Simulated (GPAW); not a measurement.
## silicene monolayer: dipole along the normal against field, fitted and tested on a withheld row

System: silicene monolayer, 2 Si in the cell. Cell as run: a = 3.874, b = 3.874, c = 18.453 Å, angles 90.0, 90.0, 120.0°, 2 atoms. From the study “silicene monolayer in an electric field”.

Method: GPAW, PAW setups; layer in a repeated cell with vacuum, relaxation of atoms and in-plane cell; induced dipole against applied field (GPAW 26.7.0). Settings shared by all rows: cutoff 400 eV. The layer's cell and atoms come from the relaxation; spin-orbit coupling and temperature are left out.

Results; the value marked ? is withheld:

```csv
field (V/Å),dipole along the normal (e·Å)
-0.2,-0.0472
-0.1,-0.0236
-0.05,-0.0118
0,0.0000
0.05,0.0118
0.1,0.0236
0.2,0.0472
0.3,?
```

**Question.** Fit the rows given and predict the dipole along the normal at field = 0.3 V/Å.

**Law.** In a weak field the induced dipole is proportional to the field, so the points should lie on a straight line whose intercept is the permanent dipole. In symbols, p = c0 + c1 F, with dipole along the normal in e·Å.

**Fit.** Least squares on 7 rows: the means are -3.9651e-18 for F and -9.9127e-19 for the value; the sums about the means are Sxx = 0.105 and Sxy = 0.02478. So c1 = Sxy/Sxx = 0.236 and c0 = -9.9127e-19 − c1 × (-3.9651e-18) = 0.

| field (V/Å) | computed | fit | computed − fit |
| --- | --- | --- | --- |
| -0.2 | -0.0472 | -0.04720 | 0.00000 |
| -0.1 | -0.0236 | -0.02360 | 0.00000 |
| -0.05 | -0.0118 | -0.01180 | 0.00000 |
| 0 | 0.0000 | 0.00000 | 0.00000 |
| 0.05 | 0.0118 | 0.01180 | 0.00000 |
| 0.1 | 0.0236 | 0.02360 | 0.00000 |
| 0.2 | 0.0472 | 0.04720 | 0.00000 |

The slope, 0.236 e Å²/V, is the response of the cell; times 14.40 eV Å it is a polarisability volume α of 3.4 Å³. Over the cell's area of 12.99 Å², 4πα/A = 3.29 Å, which in a slab model is d (1 − 1/ε).

**Prediction.** At field = 0.3 V/Å the law predicts 0.07080 e·Å. The computed value is 0.0709 e·Å, 0.00010 above the prediction (0.1 % of it). The row lies beyond the fitted rows, so this is an extrapolation.

Wall times in the study that this comes from, which may hold more runs than are used here (GPAW, whole script, PBE, Si, 2 atoms, k-mesh 9×9, cutoff 400 eV): 8 runs, 7.3 to 28 s each, on 1 thread of Arm Neoverse V2, shared host.

[Logs are printed without paths, hosts, clocks, repeated set-up lines and the standing remarks that a program may print on its own settings, such as how far it seeks lower states.]

[Hosts, paths, dates, database ids (printed as entryN), source tags and the programs' standing remarks are cut or masked in the printed files.]
